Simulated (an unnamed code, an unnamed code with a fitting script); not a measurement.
# Mesh, cutoff and frequencies in RPA: BAs (F-43m)

Aim: see which settings move the RPA energy of BAs (F-43m), and what they cost.

Program: the unnamed code. Level of theory: EXX+RPA on LDA, plane waves, norm-conserving pseudopotentials. Results are calculated unless marked as measured.

In doubt: RPA on norm-conserving files with a d shell is listed as unsure, so the values of those runs are not to be relied on.

### Step 1. The starting structure

It takes space group F-43m (No. 216, cubic). The conventional cell has a = 4.777 Å, b = 4.777 Å, c = 4.777 Å, α = 90.00°, β = 90.00°, γ = 90.00°. Nearest to B lie 4 As at 2.07 Å. Nearest to As lie 4 B at 2.07 Å. Farther neighbours are not listed.

The cell and positions come from the Crystallography Open Database and are kept as given unless a step says otherwise. The program's search for lower electronic states was switched off, so nothing shows that the state found is the lowest.

### Step 2. Base settings, 4×4×4 mesh, cutoffs to 160 eV, 125 empty bands

The RPA correlation energy is summed at several response cutoffs, since it converges slowly from above.

Input file input.yaml:

```yaml
crystal:
  lattice:
    - [0.0, 2.3885, 2.3885]
    - [2.3885, 0.0, 2.3885]
    - [2.3885, 2.3885, 0.0]
  atoms:
    - { symbol: B, position: [0.0, 0.0, 0.0] }
    - { symbol: As, position: [0.75, 0.75, 0.75] }
kpoints:
  mp_grid: { grid: [4, 4, 4] }
hamiltonian:
  xc: lda
  pseudopotentials: { kind: nc, xc_functional: pbe }
scf:
  occupations: { method: fixed }
  lower_state_search: "off"
  convergence: { dr2_threshold: 1.0e-09 }
output:
  rpa_energy:
    ecut_chi_ladder: [96, 112, 128, 144, 160]
    long_wavelength: optical_limit
    n_empty_bands: 125
basis:
  ecutwfc: 1142.878222
  xc_grid: 3
```

On the command line:

```sh
dft run input.yaml --threads 8 --pin off --max-ram 18432MiB --backend cpu --events-out ev --progress --plain --runs-dir out
```

The log of the run:

```text
Engine: dft, aarch64-unknown-linux-gnu
Pseudopotentials: kind: nc
Pseudopotential: B, nc, valence charge 3, recommended cutoff 1116 eV (normal), B.nc.paw
Pseudopotential: As, nc, valence charge 15, recommended cutoff 1142.878222 eV (normal), As.nc.paw
Functional definition: SPW92
  exchange = slater_x
  correlation = pw_c
Crystal: 2 atoms, lattice volume = 27.252 Å³
Basis set: ecut = 1142.878222 eV, 2421 PW (Γ), exchange–correlation on 120×120×120 points (27 copies of the dense FFT grid, shifted against one another)
Bands: 13, of which v1, the nominal top of the filled ones, is band 9 counted from 1 (8 counted from 0)
Symmetry: 24 space group operations
Space group: F-43m (ITA 216), of the structure as read, at distance tolerance 3.0e-5 Å
k-points: 8 of 64 (time reversal used)
Non-local potential: B, projectors of the file, l = 0: 2, l = 1: 2
Non-local potential: As, projectors of the file, l = 0: 2, l = 1: 2, l = 2: 2
Initial density: superposition of atomic densities (chi_scale 0.1, normalization cell, long waves kept (reshape's long-wave potential 0.00 eV rms))
Initial wavefunctions: pseudopotential atomic-orbital guess
Functional: x = slater, c = lda
SCF iter   1: F=—  HF=-2958.207695 eV  |F-HF|=—  |Δ(HF+E_count)|=         —  Δρ=7.66e-2  dr2=1.86e0  ethr=3.10e-3  ⟨swp⟩=4.8  Hψ=545  notcnv=0  defer=14
preconditioner: auto → none  [insulator: Δε(μ)=1.915 eV  Ē_g=12.384 eV  n_scr=8 (ndim 8)  ℏωp=20.1 eV  f_vac=0.000  ε∞_Penn≈3.6]
SCF iter   2: F=—  HF=-2957.612939 eV  |F-HF|=—  |Δ(HF+E_count)|=   5.95e-1  Δρ=2.77e-2  dr2=1.67e-1  ethr=3.10e-3  ⟨swp⟩=3.0  Hψ=233  notcnv=0  defer=13
SCF iter   3: F=—  HF=-2957.566816 eV  |F-HF|=—  |Δ(HF+E_count)|=   4.61e-2  Δρ=1.07e-2  dr2=2.04e-2  ethr=9.29e-4  ⟨swp⟩=2.8  Hψ=152  notcnv=0  defer=13
SCF iter   4: F=—  HF=-2957.561204 eV  |F-HF|=—  |Δ(HF+E_count)|=   5.61e-3  Δρ=1.46e-3  dr2=1.64e-4  ethr=1.13e-4  ⟨swp⟩=3.1  Hψ=166  notcnv=0  defer=13
SCF iter   5: F=—  HF=-2957.561248 eV  |F-HF|=—  |Δ(HF+E_count)|=   4.35e-5  Δρ=2.97e-4  dr2=5.87e-6  ethr=9.09e-7  ⟨swp⟩=2.8  Hψ=179  notcnv=0  defer=13
SCF iter   6: F=—  HF=-2957.561247 eV  |F-HF|=—  |Δ(HF+E_count)|=   8.27e-7  Δρ=1.45e-4  dr2=1.77e-6  ethr=3.26e-8  ⟨swp⟩=2.0  Hψ=173  notcnv=0  defer=12
SCF iter   7: F=—  HF=-2957.561246 eV  |F-HF|=—  |Δ(HF+E_count)|=   8.16e-7  Δρ=4.16e-5  dr2=1.31e-7  ethr=9.81e-9  ⟨swp⟩=2.0  Hψ=144  notcnv=0  defer=8
SCF iter   8: F=—  HF=-2957.561246 eV  |F-HF|=—  |Δ(HF+E_count)|=   7.51e-8  Δρ=2.82e-6  dr2=1.80e-9  ethr=7.28e-10  ⟨swp⟩=2.0  Hψ=144  notcnv=0  defer=8
SCF iter   9: F=-2957.561246 eV  HF=-2957.561246 eV  |F-HF|=3.96e-11  |Δ(HF+E_count)|=  3.62e-10  Δρ=6.05e-7  dr2=5.80e-11  ethr=5.56e-12  ⟨swp⟩=5.6  Hψ=437  notcnv=0
SCF 1 converged in 9 iterations: F = -2957.561246 eV  dr2 = 5.80e-11
NSCF: frozen V_eff on 8 k-points
EXX+RPA screening: q 1/8 (q-point 5)
EXX+RPA screening: q 2/8 (q-point 6)
EXX+RPA screening: q 3/8 (q-point 2)
EXX+RPA screening: q 4/8
EXX+RPA screening: q 5/8 (q-point 8)
EXX+RPA screening: q 6/8 (q-point 3)
EXX+RPA screening: q 7/8
EXX+RPA screening: q 8/8 (q-point 1)
NSCF: frozen V_eff on 1 k-points
SCF converged after 9 iterations
Free energy (F): -2957.561246 eV
Harris-Foulkes:  -2957.561246 eV  (|F-HF|=3.96e-11)
Internal energy: -2957.561246 eV  (E = F + TS)
E sigma→0 (E₀):  -2957.561246 eV
Fermi energy:    11.134457 eV
--- Per-component energies (eV) ---
  E_band       = -205.965038
  E_kinetic    = 2115.867616
  E_local      = -2386.511499  (includes V_loc(G=0)·N_el)
  E_nonlocal   = -1118.879875
  E_hartree    = 828.872604
  E_xc         = -671.135094
  E_vxc        = -474.186696  (∫ρ·V_xc dr)
  E_ewald      = -1725.774997
  E_smearing   = -0.000000  (= −TS)
  E_closure    = 0.000000  (closes the sum)
  Σ components = -2957.561246   (vs F -2957.561246, Δ=0.00e0)
--- Band table (eV; the first three rows and the last of 8) ---
  k-point 0: bands = [... 5 lower, -4.3662, 11.1345, 11.1345, 11.1345, 14.3657, 14.3657, 14.3657, 15.6572]
  k-point 1: bands = [... 5 lower, -3.3693, 6.1510, 9.9761, 9.9761, 14.1068, 15.7531, 15.7531, 18.9649]
  k-point 2: bands = [... 5 lower, -1.5226, 2.3171, 9.3013, 9.3013, 13.7273, 15.8901, 15.8901, 19.8898]
  k-point 7: bands = [... 5 lower, -0.0956, 3.1120, 5.5944, 5.9035, 16.3984, 17.0334, 17.7644, 18.1145]
--- EXX+RPA: 4×4×4 mesh (8 irreducible q, 154/512 k–q pairs), 134 bands' worth read of 139 solved (the sum completed by the states above those read; Γ's head and wings end at those read), 9 occupied, 13 to 15 frequency nodes, the response taken to reach 1191.7 eV, pair-density box ratio 4, q→0 included in E_x (Coulomb truncated on the Wigner–Seitz cell) and E_c (k·p head, wings) ---
  smallest occupied→empty transition 1.304e0 eV, smallest direct gap 3.231e0 eV
  indirect gap at most 1.304e0 eV, over 8 k-points of the mesh
  q→0 term of E_c: -0.188 eV. Its linear part alone, which the term's logarithm partly gives back, by the exact frequency integral: -0.330 eV, with the singular values of its first-order overlaps capped at one, above which no states can give them; of that, -0.000 eV (0.1 %) stands at the cap, where the true value lies between nought and that figure. Uncapped it would be -0.330 eV. The k-point off which, with its imag [...]
  bands read: the sum over 134 bands ends inside a degenerate multiplet in 3 slots, whose members it reads at an even weight; the widest, k=1: bands 134 to 135 (counted from 1) at 1/2 each
  E_x                     =      -256.385528 eV
  E_xc[n_v+n_c], E_xc[n_v] =      -671.135095, -320.790069 eV (parent functional, the pass's orbitals; any nonlocal part keeps n_c)
  E_c ladder  E_cut^χ (eV)   ⟨N_G⟩      E_cut^sphere (eV)      E_c (eV)
                   96.00       58.1             95.89        -20.640842
                  112.00       72.6            111.21        -22.377427
                  128.00       90.1            128.50        -24.065529
                  144.00      107.1            144.16        -25.376741
                  160.00      124.9            159.67        -26.511065
  E_c(E_cut→∞)            =       -31.322164 ± 0.451656 eV  (E_cut^-3/2 fit over 5 rungs)
  S(q), 6 of 7 wave vectors   |q| (1/Å)       S_0(q)   S_0 (bands read)   S_RPA(q)   (top rung; structure_factors; the frequency nodes sum S_0 to within 1.3e-6)
    ( 0.0000,  0.0000,  0.2500)    0.56954     0.066766           0.062673   0.031900
    ( 0.0000,  0.2500,  0.2500)    0.65765     0.087453           0.081997   0.042450
    ( 0.0000,  0.2500, -0.2500)    0.93006     0.147557           0.136648   0.081225
    ( 0.0000,  0.2500,  0.5000)    1.09059     0.186677           0.171684   0.108800
    ( 0.0000,  0.0000,  0.5000)    1.13908     0.191653           0.175297   0.115631
    ( 0.0000,  0.5000,  0.5000)    1.31530     0.243225           0.221438   0.152037
  core–valence xc dropped  : E_EXX =     -2542.811679 eV   E_EXX+RPA =     -2574.133843 eV
  core–valence xc semilocal: E_EXX =     -2893.156705 eV   E_EXX+RPA =     -2924.478869 eV
```

Elapsed: 5.4 s, on 8 threads of Arm Neoverse V2, shared host; peak memory 0.93 GiB.

Numbers from this step:

* exact exchange energy: -256.3855 eV
* RPA correlation energy: -31.32 eV

Extrapolated from these cutoffs, the correlation energy is -15.66 eV per atom (fit error 0.23); such a limit moves with the range of cutoffs.

RPA ladder, by row:

```tsv
response cutoff (eV)	mean plane waves	sphere-equivalent cutoff (eV)	correlation energy (eV)
96	58.11	95.89	-20.64
112	72.58	111.2	-22.38
128	90.14	128.5	-24.07
144	107.1	144.2	-25.38
160	124.9	159.7	-26.51
```

### Step 3. Base settings, 4×4×4 mesh, cutoffs to 160 eV, 131 empty bands, volume +5 %

The cell differs from the one that the last finished run ended in (a 3.378 → 3.433 Å, b 3.378 → 3.433 Å, c 3.378 → 3.433 Å).

input.yaml, the sections that differ from step 2:

```yaml
crystal:
  lattice:
    - [0.0, 2.4276626983, 2.4276626983]
    - [2.4276626983, 0.0, 2.4276626983]
    - [2.4276626983, 2.4276626983, 0.0]
  atoms:
    - { symbol: B, position: [0.0, 0.0, 0.0] }
    - { symbol: As, position: [0.75, 0.75, 0.75] }
output:
  rpa_energy:
    ecut_chi_ladder: [96, 112, 128, 144, 160]
    long_wavelength: optical_limit
    n_empty_bands: 131
# kpoints, hamiltonian, scf, basis: as in step 2
```

The log of the run:

```text
[...]
Crystal: 2 atoms, lattice volume = 28.615 Å³
Basis set: ecut = 1142.878222 eV, 2565 PW (Γ), exchange–correlation on 120×120×120 points (27 copies of the dense FFT grid, shifted against one another)
Bands: 13, of which v1, the nominal top of the filled ones, is band 9 counted from 1 (8 counted from 0)
Symmetry: 24 space group operations
[...]
k-points: 8 of 64 (time reversal used)
[...]
( 0.0000,  0.2500, -0.2500)    0.91505     0.146334           0.135822   0.080082
    ( 0.0000,  0.2500,  0.5000)    1.07300     0.185079           0.170631   0.107327
    ( 0.0000,  0.0000,  0.5000)    1.12071     0.189751           0.173990   0.113966
    ( 0.0000,  0.5000,  0.5000)    1.29408     0.241066           0.220066   0.149887
  core–valence xc dropped  : E_EXX =     -2542.760098 eV   E_EXX+RPA =     -2574.012903 eV
  core–valence xc semilocal: E_EXX =     -2893.077528 eV   E_EXX+RPA =     -2924.330333 eV
[key lines of the parts left out:]
SCF converged after 9 iterations
Free energy (F): -2957.513563 eV
Fermi energy:    10.360831 eV
```

Run time: 5.8 s. Hardware: 8 threads; peak memory 0.99 GiB; 39 s of CPU time.

This step gave:

- exact exchange energy: -255.4905 eV
- RPA correlation energy: -31.25 eV

Extrapolated from these cutoffs, the correlation energy is -15.63 eV per atom (fit error 0.24); such a limit moves with the range of cutoffs.

RPA ladder, by row:

```tsv
response cutoff (eV)	mean plane waves	sphere-equivalent cutoff (eV)	correlation energy (eV)
96	59.98	94.81	-20.54
112	77.45	112.4	-22.54
128	93.52	127.5	-23.99
144	113.1	144.7	-25.44
160	131.1	159.7	-26.53
```

### Step 4. Response cutoff, 4×4×4 mesh, cutoffs to 90 eV, 52 empty bands

input.yaml, the sections that differ from step 3:

```yaml
crystal:
  lattice:
    - [0.0, 2.3885, 2.3885]
    - [2.3885, 0.0, 2.3885]
    - [2.3885, 2.3885, 0.0]
  atoms:
    - { symbol: B, position: [0.0, 0.0, 0.0] }
    - { symbol: As, position: [0.75, 0.75, 0.75] }
output:
  rpa_energy:
    ecut_chi_ladder: [54, 63, 72, 81, 90]
    long_wavelength: optical_limit
    n_empty_bands: 52
# kpoints, hamiltonian, scf, basis: as in step 3
```

The log of the run:

```text
[...]
Crystal: 2 atoms, lattice volume = 27.252 Å³
Basis set: ecut = 1142.878222 eV, 2421 PW (Γ), exchange–correlation on 120×120×120 points (27 copies of the dense FFT grid, shifted against one another)
Bands: 13, of which v1, the nominal top of the filled ones, is band 9 counted from 1 (8 counted from 0)
Symmetry: 24 space group operations
[...]
k-points: 8 of 64 (time reversal used)
[...]
( 0.0000,  0.2500, -0.2500)    0.93006     0.147557           0.127402   0.082024
    ( 0.0000,  0.2500,  0.5000)    1.09059     0.186677           0.159066   0.110067
    ( 0.0000,  0.0000,  0.5000)    1.13908     0.191653           0.161584   0.116866
    ( 0.0000,  0.5000,  0.5000)    1.31530     0.243225           0.203303   0.153634
  core–valence xc dropped  : E_EXX =     -2542.811679 eV   E_EXX+RPA =     -2567.145139 eV
  core–valence xc semilocal: E_EXX =     -2893.156705 eV   E_EXX+RPA =     -2917.490164 eV
[key lines of the parts left out:]
SCF converged after 9 iterations
Free energy (F): -2957.561246 eV
Fermi energy:    11.134457 eV
```

The job ended after 2.9 s (8 threads; peak memory 0.49 GiB; 19 s of CPU time).

Numbers from this step:

- exact exchange energy: -256.3855 eV
- RPA correlation energy: -24.33 eV

Extrapolated from these cutoffs, the correlation energy is -12.17 eV per atom (fit error 0.29); such a limit moves with the range of cutoffs.

### Step 5. Response cutoff, 4×4×4 mesh, cutoffs to 90 eV, 55 empty bands, volume +5 %

input.yaml, the sections that differ from step 4:

```yaml
crystal:
  lattice:
    - [0.0, 2.4276626983, 2.4276626983]
    - [2.4276626983, 0.0, 2.4276626983]
    - [2.4276626983, 2.4276626983, 0.0]
  atoms:
    - { symbol: B, position: [0.0, 0.0, 0.0] }
    - { symbol: As, position: [0.75, 0.75, 0.75] }
output:
  rpa_energy:
    ecut_chi_ladder: [54, 63, 72, 81, 90]
    long_wavelength: optical_limit
    n_empty_bands: 55
# kpoints, hamiltonian, scf, basis: as in step 4
```

The log of the run:

```text
[...]
Crystal: 2 atoms, lattice volume = 28.615 Å³
Basis set: ecut = 1142.878222 eV, 2565 PW (Γ), exchange–correlation on 120×120×120 points (27 copies of the dense FFT grid, shifted against one another)
Bands: 13, of which v1, the nominal top of the filled ones, is band 9 counted from 1 (8 counted from 0)
Symmetry: 24 space group operations
[...]
k-points: 8 of 64 (time reversal used)
[...]
( 0.0000,  0.2500, -0.2500)    0.91505     0.146334           0.126926   0.080940
    ( 0.0000,  0.2500,  0.5000)    1.07300     0.185079           0.158492   0.108466
    ( 0.0000,  0.0000,  0.5000)    1.12071     0.189751           0.160793   0.115290
    ( 0.0000,  0.5000,  0.5000)    1.29408     0.241066           0.202620   0.151063
  core–valence xc dropped  : E_EXX =     -2542.760098 eV   E_EXX+RPA =     -2567.003877 eV
  core–valence xc semilocal: E_EXX =     -2893.077528 eV   E_EXX+RPA =     -2917.321308 eV
[key lines of the parts left out:]
SCF converged after 9 iterations
Free energy (F): -2957.513563 eV
Fermi energy:    10.360831 eV
```

Elapsed: 3 s, on 8 threads; peak memory 0.51 GiB.

This step gave:

```yaml
exact_exchange_energy: -255.4905 eV
rpa_correlation_energy: -24.24 eV
```

Extrapolated from these cutoffs, the correlation energy is -12.12 eV per atom (fit error 0.27); such a limit moves with the range of cutoffs.

### Step 6. Response cutoff, 4×4×4 mesh, cutoffs to 240 eV, 230 empty bands

input.yaml, the sections that differ from step 5:

```yaml
crystal:
  lattice:
    - [0.0, 2.3885, 2.3885]
    - [2.3885, 0.0, 2.3885]
    - [2.3885, 2.3885, 0.0]
  atoms:
    - { symbol: B, position: [0.0, 0.0, 0.0] }
    - { symbol: As, position: [0.75, 0.75, 0.75] }
output:
  rpa_energy:
    ecut_chi_ladder: [144, 168, 192, 216, 240]
    long_wavelength: optical_limit
    n_empty_bands: 230
# kpoints, hamiltonian, scf, basis: as in step 5
```

The log of the run:

```text
[...]
Crystal: 2 atoms, lattice volume = 27.252 Å³
Basis set: ecut = 1142.878222 eV, 2421 PW (Γ), exchange–correlation on 120×120×120 points (27 copies of the dense FFT grid, shifted against one another)
Bands: 13, of which v1, the nominal top of the filled ones, is band 9 counted from 1 (8 counted from 0)
Symmetry: 24 space group operations
[...]
k-points: 8 of 64 (time reversal used)
[...]
( 0.0000,  0.2500, -0.2500)    0.93006     0.147557           0.142289   0.080935
    ( 0.0000,  0.2500,  0.5000)    1.09059     0.186677           0.179414   0.108368
    ( 0.0000,  0.0000,  0.5000)    1.13908     0.191653           0.183722   0.115130
    ( 0.0000,  0.5000,  0.5000)    1.31530     0.243225           0.232610   0.151332
  core–valence xc dropped  : E_EXX =     -2542.811679 eV   E_EXX+RPA =     -2577.285932 eV
  core–valence xc semilocal: E_EXX =     -2893.156705 eV   E_EXX+RPA =     -2927.630958 eV
[key lines of the parts left out:]
SCF converged after 9 iterations
Free energy (F): -2957.561246 eV
Fermi energy:    11.134457 eV
```

Run time: 14 s. Hardware: 8 threads; peak memory 1.8 GiB; 94 s of CPU time.

This step gave:

| Quantity | Value |
| --- | --- |
| exact exchange energy | -256.3855 eV |
| RPA correlation energy | -34.47 eV |

Extrapolated from these cutoffs, the correlation energy is -17.24 eV per atom (fit error 0.11); such a limit moves with the range of cutoffs.

### Step 7. Response cutoff, 4×4×4 mesh, cutoffs to 240 eV, 241 empty bands, volume +5 %

input.yaml, the sections that differ from step 6:

```yaml
crystal:
  lattice:
    - [0.0, 2.4276626983, 2.4276626983]
    - [2.4276626983, 0.0, 2.4276626983]
    - [2.4276626983, 2.4276626983, 0.0]
  atoms:
    - { symbol: B, position: [0.0, 0.0, 0.0] }
    - { symbol: As, position: [0.75, 0.75, 0.75] }
output:
  rpa_energy:
    ecut_chi_ladder: [144, 168, 192, 216, 240]
    long_wavelength: optical_limit
    n_empty_bands: 241
# kpoints, hamiltonian, scf, basis: as in step 6
```

The log of the run:

```text
[...]
Crystal: 2 atoms, lattice volume = 28.615 Å³
Basis set: ecut = 1142.878222 eV, 2565 PW (Γ), exchange–correlation on 120×120×120 points (27 copies of the dense FFT grid, shifted against one another)
Bands: 13, of which v1, the nominal top of the filled ones, is band 9 counted from 1 (8 counted from 0)
Symmetry: 24 space group operations
[...]
k-points: 8 of 64 (time reversal used)
[...]
( 0.0000,  0.2500, -0.2500)    0.91505     0.146334           0.141262   0.079817
    ( 0.0000,  0.2500,  0.5000)    1.07300     0.185079           0.178087   0.106894
    ( 0.0000,  0.0000,  0.5000)    1.12071     0.189751           0.182115   0.113516
    ( 0.0000,  0.5000,  0.5000)    1.29408     0.241066           0.230848   0.149293
  core–valence xc dropped  : E_EXX =     -2542.760098 eV   E_EXX+RPA =     -2577.259744 eV
  core–valence xc semilocal: E_EXX =     -2893.077528 eV   E_EXX+RPA =     -2927.577174 eV
[key lines of the parts left out:]
SCF converged after 9 iterations
Free energy (F): -2957.513563 eV
Fermi energy:    10.360831 eV
```

Elapsed: 15 s, on 8 threads; peak memory 1.9 GiB.

This step gave:

```yaml
exact_exchange_energy: -255.4905 eV
rpa_correlation_energy: -34.50 eV
```

Extrapolated from these cutoffs, the correlation energy is -17.25 eV per atom (fit error 0.11); such a limit moves with the range of cutoffs.

(Part 1 of 4 ends here.)

[Paths, hosts, dates, memory and timing lines, banners, echoed tables and standing remarks are left out of the program output.]

[Logs are printed without paths, hosts, clocks, repeated set-up lines and the standing remarks that a program may print on its own settings, such as how far it seeks lower states.]

[Runs of the session that timed out or met a known fault of the program may be left out.]

[Hosts, paths, dates, database ids (printed as entryN), source tags and the programs' standing remarks are cut or masked in the printed files.]
